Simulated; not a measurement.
## Core levels in a random alloy: Al7Cd (Cd on 12 % of the Al sites, one arrangement)

Wanted: how composition and neighbours shift and broaden the core lines of Al7Cd (Cd on 12 % of the Al sites, one arrangement). Spin–orbit coupling is left out of the bands throughout.

Program: an electronic-structure code. Level of theory: DFT, PBE, plane-wave PAW, default files, scalar-relativistic. Results are calculated unless marked as measured.

Most raw output is cut from this account.

## 1. The structure

It takes space group Fmmm (No. 69, orthorhombic). The conventional cell has a = 8.206 Å, b = 11.605 Å, c = 11.605 Å, α = 90.00°, β = 90.00°, γ = 90.00°. Nearest to Al lie 11 Al at 2.90 Å and 1 Cd at 2.90 Å. Al has 10 Al at 2.90 Å and 2 Cd at 2.90 Å nearest. Al has 11 Al at 2.90 Å and 1 Cd at 2.90 Å nearest. Nearest to Al lie 10 Al at 2.90 Å and 2 Cd at 2.90 Å. Cd has 11 Al at 2.90 Å and 1 Cd at 2.90 Å nearest. It derives from Al. How the cell was made: random alloy; site: Al; solute: Cd; fraction 0.125; sites picked by the rule 'random', which a small cell need not show; lattice typed at the start. Farther neighbours are not listed.

Structure file:

```cif
data_structure
_symmetry_space_group_name_H-M 'Fmmm'
_symmetry_Int_Tables_number 69
_cell_length_a 8.2058
_cell_length_b 11.6047
_cell_length_c 11.6047
_cell_angle_alpha 90.000
_cell_angle_beta 90.000
_cell_angle_gamma 90.000
_cell_volume 1105.06
loop_
_atom_site_label
_atom_site_type_symbol
_atom_site_symmetry_multiplicity
_atom_site_Wyckoff_symbol
_atom_site_fract_x
_atom_site_fract_y
_atom_site_fract_z
_atom_site_occupancy
Al1 Al 16 m 0.50000 0.25000 0.62500 1
Al2 Al 16 o 0.75000 0.12500 0.50000 1
Al3 Al 8 i 0.00000 0.00000 0.37500 1
Al4 Al 16 k 0.75000 0.87500 0.75000 1
Cd1 Cd 8 i 0.00000 0.00000 0.87500 1
```

## 2. Relaxation

Atoms near a foreign or missing neighbour move off the ideal sites, so they are relaxed first.

The input, input.yaml:

```yaml
crystal:
  lattice:
    - [-4.1028841955, 4.1028841955, 4.1028841955]
    - [4.1028841955, -4.1028841955, 4.1028841955]
    - [4.1028841955, 4.1028841955, -4.1028841955]
  atoms:
    - { symbol: Al, position: [0.0, 0.25, 0.75] }
    - { symbol: Al, position: [0.0, 0.5, 0.5] }
    - { symbol: Al, position: [0.0, 0.75, 0.25] }
    - { symbol: Al, position: [0.25, 0.0, 0.75] }
    - { symbol: Al, position: [0.0, 0.0, 0.0] }
    - { symbol: Al, position: [0.25, 0.25, 0.5] }
    - { symbol: Al, position: [0.25, 0.5, 0.25] }
    - { symbol: Al, position: [0.5, 0.75, 0.75] }
    - { symbol: Al, position: [0.25, 0.75, 0.0] }
    - { symbol: Al, position: [0.5, 0.0, 0.5] }
    - { symbol: Cd, position: [0.5, 0.25, 0.25] }
    - { symbol: Al, position: [0.75, 0.5, 0.75] }
    - { symbol: Al, position: [0.5, 0.5, 0.0] }
    - { symbol: Al, position: [0.75, 0.75, 0.5] }
    - { symbol: Cd, position: [0.75, 0.0, 0.25] }
    - { symbol: Al, position: [0.75, 0.25, 0.0] }
kpoints:
  mp_grid: { grid: [4, 4, 4] }
scf:
  occupations: { method: fermi_dirac, width: 0.08 }
  n_extra_bands: 16
hamiltonian:
  xc: pbe
  pseudopotentials: { kind: paw }
output:
  forces: true
relax:
  f_tol: 0.04
  max_steps: 35
  cell: {}
```

Launch:

```sh
dft run input.yaml --threads 4 --pin off --max-ram 14336MiB --backend cpu --events-out ev --progress --plain --runs-dir out
```

The job ended after 17 s (4 threads of Arm Neoverse V2, shared host; peak memory 0.83 GiB).

Step by step:

```
step  energy less that of the first step (eV)  largest force component (eV/Å)  pressure (GPa)  volume (Å³)
   1                                   0.0000                          0.4651            0.69       276.27
   2                                  -0.1512                          0.2182           -0.31       280.53
   3                                  -0.1925                          0.0158           -0.14       279.11
   4                                  -0.1932                          0.0030            0.06       278.35
   5                                  -0.1932                          0.0007            0.00       278.57
  6*                                  -0.1941                          0.0007            0.00       278.57
```

Relaxation steps marked * repeat the geometry before them on a plane-wave basis chosen anew for their cell, so energy and pressure can jump there.

Forces are held to the 8 operations that the run works with; a distortion that breaks them can't arise in this run.

```
conventional cell, symmetrised  before   after  change
                         a (Å)   8.206   8.213  +0.1 %
                         b (Å)  11.605  11.606  +0.0 %
                         c (Å)  11.605  11.690  +0.7 %
              volume (Å³/atom)   17.27   17.41  +0.8 %
```

The atoms that moved most (Å, as changes of fractional coordinates times the final cell):

```
atom      dx      dy      dz  length
Al16  -0.039  -0.039   0.071   0.090
 Al2   0.039   0.039   0.071   0.090
 Al9  -0.039  -0.039  -0.071   0.090
Al10   0.039   0.039  -0.071   0.090
 Al5  -0.037  -0.037   0.000   0.052
Al13  -0.037  -0.037   0.000   0.052
 Al6   0.037   0.037   0.000   0.052
Al14   0.037   0.037   0.000   0.052
```

This step gave:

* free energy: -24033.2333 eV
* energy at zero smearing: -24033.1757 eV
* smearing term TS: 0.1153 eV
* Fermi energy: 8.835 eV
* symmetry operations: 8
* pressure: 0.004519 GPa

The relaxation ends with a largest force component of 6.6e-4 eV/Å and a pressure of 0.00 GPa.

## 3. Valence states

The base run gives the projected DOS, from which the spectra are built.

The input, input.yaml:

```yaml
crystal:
  lattice:
    - [-4.1033839359, 4.1033839359, 4.1064414351]
    - [4.1033839359, -4.1033839359, 4.1064414351]
    - [4.1329920933, 4.1329920933, -4.1064414351]
  atoms:
    - { symbol: Al, position: [0.0043286563, 0.2530235252, 0.7573521815] }
    - { symbol: Al, position: [0.0134045823, 0.5134045823, 0.5094071572] }
    - { symbol: Al, position: [0.0038081496, 0.7461918504, 0.25] }
    - { symbol: Al, position: [0.2456713437, -0.0030235252, 0.7426478185] }
    - { symbol: Al, position: [-0.0044607257, -0.0044607257, -0.0089214514] }
    - { symbol: Al, position: [0.2544607257, 0.2544607257, 0.5089214514] }
    - { symbol: Al, position: [0.2461918504, 0.5038081496, 0.25] }
    - { symbol: Al, position: [0.4969764748, 0.7456713437, 0.7426478185] }
    - { symbol: Al, position: [0.2365954177, 0.7365954177, -0.0094071572] }
    - { symbol: Al, position: [0.4960025749, -0.0039974251, 0.5094071572] }
    - { symbol: Cd, position: [0.4975531003, 0.2524468997, 0.25] }
    - { symbol: Al, position: [0.7530235252, 0.5043286563, 0.7573521815] }
    - { symbol: Al, position: [0.4955392743, 0.4955392743, -0.0089214514] }
    - { symbol: Al, position: [0.7544607257, 0.7544607257, 0.5089214514] }
    - { symbol: Cd, position: [0.7524468997, -0.0024468997, 0.25] }
    - { symbol: Al, position: [0.7539974251, 0.2539974251, -0.0094071572] }
kpoints:
  mp_grid: { grid: [6, 6, 6] }
scf:
  occupations: { method: fermi_dirac, width: 0.08 }
  n_extra_bands: 16
hamiltonian:
  xc: pbe
  pseudopotentials: { kind: paw }
output:
  forces: true
  stress: true
  dos:
    projected: true
    de: 0.05
    e_range: [-30, 12]
    method: { smearing: { sigma: 0.1, scheme: gaussian } }
  eigenstates:
    kpoints:
      - [0.0, 0.0, 0.0]
      - [0.16666667, -0.16666667, 0.16666667]
      - [0.33333333, -0.33333333, 0.33333333]
      - [0.5, -0.5, 0.5]
      - [-0.33333333, 0.33333333, -0.33333333]
      - [-0.16666667, 0.16666667, -0.16666667]
      # [... 14 more points ...]
      - [-0.25, 0.25, 0.25]
      - [-0.125, 0.125, 0.125]
    e_range: [-9.0, 3.0]
    unfold: { supercell_matrix: [[3, -1, -1], [-1, 3, -1], [-1, -1, 3]] }
```

Wall time 13 s (4 threads); peak memory 1 GiB.

Numbers from this step:

* free energy: -24032.9886 eV
* energy at zero smearing: -24032.9327 eV
* smearing term TS: 0.1119 eV
* Fermi energy: 8.859 eV
* pressure: 0.1607 GPa
* zero of energy: Fermi level
* share of occupied states in no projected shell: 0.0143 of the occupied states in the window
* DOS at the Fermi level: 5.171 states/eV/cell

A(k,E), total over k along the path and E. Zero: Fermi level.

Ten even steps from '0' (0.00 eV⁻¹) to '9' (2.54 eV⁻¹), each cell a mean:
```
000000050002000000000000401400
000000000002000000000000004100
000002000042000000000000131000
000003000011000000040000054000
000000002200000000010000042000
000000001040000000000000065000
000000016600000000000000041500
000000545610000000000000123055
000000003300000000005000902100
000000050000000000001000100520
000000510000000000000004000045
000000000000000000000008000000
000000000050000000000590000000
000001000000000000000720000000
000004000000000000000000000000
000000000000000000000000000000
000000000001000000004000000000
000010000003000000001000000000
000040000001000000000000000000
000000000000000000030000000000
000100000000300000030000000000
000400000000200000100000000000
```
Columns: k along the path (Å⁻¹) from 0 to 6.84 (not evenly spaced); rows upwards: E (eV) from -8.7 to 2.7.

Peaks of A(k,E) at the labelled points: for each region the eleven nearest the zero at most, each over 6 % of that point's highest, less those above the energy where the solved bands run out; weight and spread sum the levels within three half widths or 0.3 eV, so near peaks share levels. Peaks of the spectral function, the first 40 of 41 rows:

```
point  weight on  E (eV)  A (1/eV)  weight near the peak  rms spread of levels (eV)
    Γ      total   -6.46     0.077                 0.034                      0.142
    Γ      total    -6.2     0.066                 0.045                      0.188
    Γ      total      -6     0.071                  0.04                      0.161
    Γ      total    -5.8     0.054                 0.026                      0.107
    Γ      total   -2.64     0.008                 0.002                      0.009
    Γ      total   -1.14      0.03                 0.008                      0.013
    Γ      total    1.42     0.035                 0.014                      0.114
    Γ      total    1.62     0.031                 0.032                      0.193
    Γ      total    1.88     0.077                 0.026                       0.11
    Γ      total    2.58     0.076                 0.019                      0.017
    X      total   -2.66     3.597                 0.967                      0.021
    X      total    -1.2     3.578                 0.914                      0.011
    U      total   -3.12     0.214                 0.069                      0.076
    U      total   -2.76     0.349                   0.1                      0.105
    U      total   -1.56     2.043                 0.891                      0.094
    U      total    -1.4     2.198                 0.891                      0.094
    U      total   -0.98     2.118                 0.891                      0.121
    U      total   -0.74     2.082                 1.372                       0.22
    U      total   -0.46     2.125                 0.917                      0.145
    U      total     0.2     1.792                 0.438                          0
    K      total    -3.1     0.366                 0.131                      0.085
    K      total   -1.62     1.894                 0.438                          0
    K      total   -1.24     2.655                  0.94                      0.059
    K      total   -1.16     2.657                  0.94                      0.059
    K      total   -0.72     2.273                 0.934                      0.081
    K      total   -0.58       2.4                 0.934                      0.081
    K      total    0.44     1.784                 0.441                          0
    L      total   -8.48     0.345                  0.09                      0.037
    L      total   -4.28     3.271                 1.427                      0.137
    L      total   -3.96     3.181                 1.401                      0.138
    W      total   -8.48     0.231                 0.068                      0.071
    W      total   -1.04     1.529                 0.672                      0.144
    W      total   -0.74     2.434                 0.826                      0.127
    W      total    -0.2     2.364                 0.929                      0.119
    W      total       0     1.513                 1.078                      0.157
    W      total    0.44     1.261                 0.804                      0.195
    W      total    0.72     2.132                 0.898                      0.139
    W      total    1.02     1.337                 0.987                      0.205
    W      total    1.18     1.266                 0.739                      0.175
    W      total    1.46     1.151                 0.519                      0.126
```

The DOS has structure finer than the step of the table below, so its rows give means over 0.5 eV, whole bins alone (the curve runs from -12.5 to 2.73 eV). Peaks (eV: height): total -9.18: 35.5, 1.43: 10.8; Al 3p -3.38: 5.16, -1.98: 5.39, -0.38: 5.48, 1.43: 6.14; Cd 4d -9.18: 32.2; Al 3s -3.27: 2.27, -0.38: 2.47, 0.82: 2.31, 1.43: 3.08; Cd 5s -0.78: 0.281, 1.43: 0.409, 1.73: 0.290, 2.62: 0.372.

* holds the states left over by the projection beside any projected weight of its own. The DOS by E, zero at the Fermi level; means over each step; values in states/eV/cell:

```
E (eV)   total    Al 3p    Cd 4d   Al 3s    Cd 5s   Cd 5p*
 -11.5       0        0        0       0        0        0
 -11.0  0.0433  0.00396        0  0.0341  0.00519   2.3e-5
 -10.5   0.967    0.234  0.00390   0.640   0.0888   8.4e-4
 -10.0    2.04    0.791    0.146    1.00   0.0996  0.00309
  -9.5    18.9     1.73     15.7    1.37    0.108   0.0179
  -9.0    24.0     1.61     21.3   0.943    0.129   0.0209
  -8.5    3.56     1.61    0.879   0.929    0.132  0.00995
  -8.0    2.95     1.66    0.279   0.877    0.120   0.0109
  -7.5    3.91     2.35    0.201    1.20    0.143   0.0185
  -7.0    3.26     2.03    0.135   0.960    0.123   0.0165
  -6.5    4.22     2.65    0.123    1.24    0.180   0.0266
  -6.0    4.23     2.70    0.106    1.23    0.162   0.0295
  -5.5    4.60     2.96   0.0941    1.34    0.163   0.0414
  -5.0    4.82     3.12   0.0844    1.37    0.195   0.0462
  -4.5    4.52     3.03   0.0754    1.22    0.138   0.0525
  -4.0    5.47     3.74   0.0710    1.37    0.208   0.0739
  -3.5    5.91     3.76   0.0726    1.77    0.204    0.102
  -3.0    4.67     3.23   0.0439    1.17    0.131   0.0989
  -2.5    6.69     4.46   0.0630    1.79    0.215    0.161
  -2.0    6.20     4.26   0.0603    1.53    0.185    0.169
  -1.5    4.95     3.51   0.0500    1.07    0.162    0.158
  -1.0    5.66     3.38   0.0442    1.72    0.235    0.282
  -0.5    7.63     4.68   0.0586    2.23    0.223    0.440
   0.0    5.34     3.14   0.0368    1.59    0.175    0.408
   0.5    6.79     4.16   0.0444    1.79    0.248    0.542
   1.0    6.24     3.52   0.0319    1.91    0.227    0.555
   1.5    8.76     4.96   0.0420    2.44    0.327    0.991
   2.0    6.92     4.21   0.0300    1.65    0.212    0.816
```

This run's widths, added to any smearing of the DOS itself: Gaussian 0.35 eV, Lorentzian 0.2 eV plus 0.08 an eV of depth. The intensity by binding energy, zero at the Fermi level; values in % of the maximum within 13 eV:

```
binding energy (eV)  21.2 eV  100 eV  1486.7 eV  9251.7 eV
               -1.0    0.527    1.35      0.423      0.761
               -0.5    0.842    2.53      0.625       1.34
                0.0     3.56    13.2       2.28       6.57
                0.5     6.99    27.3       4.32       12.9
                1.0     5.93    23.1       3.77       11.3
                1.5     5.41    21.6       3.31       9.09
                2.0     6.15    24.6       3.82       10.4
                2.5     6.29    24.9       3.98       10.8
                3.0     5.68    22.0       3.66       9.41
                3.5     6.18    23.3       4.16       10.7
                4.0     5.99    22.0       4.11       10.2
                4.5     5.87    20.4       4.16       9.57
                5.0     6.22    20.6       4.58       10.2
                5.5     6.47    19.9       4.96       10.3
                6.0     6.92    19.2       5.55       10.5
                6.5     7.96    19.7       6.67       11.5
                7.0     9.60    19.9       8.47       12.7
                7.5     13.3    22.7       12.3       16.2
                8.0     21.8    29.4       21.0       24.3
                8.5     46.5    51.3       46.0       48.2
                9.0     92.6    93.2       92.5       92.8
                9.5     83.1    84.0       83.0       83.6
               10.0     37.0    39.7       36.8       38.5
               10.5     16.3    18.6       16.1       17.8
               11.0     8.66    9.91       8.57       9.45
               11.5        -    5.98       5.24       5.68
               12.0        -    4.02       3.54       3.80
```

Maxima picked by a test of local sharpness, so broad peaks and shoulders can be missing; peaks within 0.45 eV of a curve's cut are left out. Valence peaks, by row:

```
photon energy (eV)  binding energy (eV)  height (% of the maximum within 13 eV)  main shell  its share (%)
              21.2                  9.2                                     100       Cd 4d          97.68
              21.2                  0.5                                   7.018       Al 3s          40.97
               100                  9.2                                     100       Cd 4d          89.62
               100                  3.4                                   23.41       Al 3p          59.21
               100                  2.4                                   25.06       Al 3p          61.55
               100                  0.5                                   27.39       Al 3p          58.43
              1487                  9.2                                     100       Cd 4d          98.48
              1487                 0.55                                   4.336       Al 3s           56.7
              9252                  9.2                                     100       Cd 4d          94.58
              9252                 3.55                                   10.77       Al 3s          57.14
              9252                 2.35                                   10.97       Al 3s          58.26
              9252                 0.55                                   12.94       Al 3s          60.87
```

(Part 1 of 2 ends here.)

[Logs are printed without paths, hosts, clocks, repeated set-up lines and the standing remarks that a program may print on its own settings, such as how far it seeks lower states.]

[Hosts, paths, dates, database ids (printed as entryN), source tags and the programs' standing remarks are cut or masked in the printed files.]

[Maps of the electrostatic potential energy from the program leave out the sawtooth potential of an applied field or a dipole correction, so their vacuum need not be flat; work functions include it.]
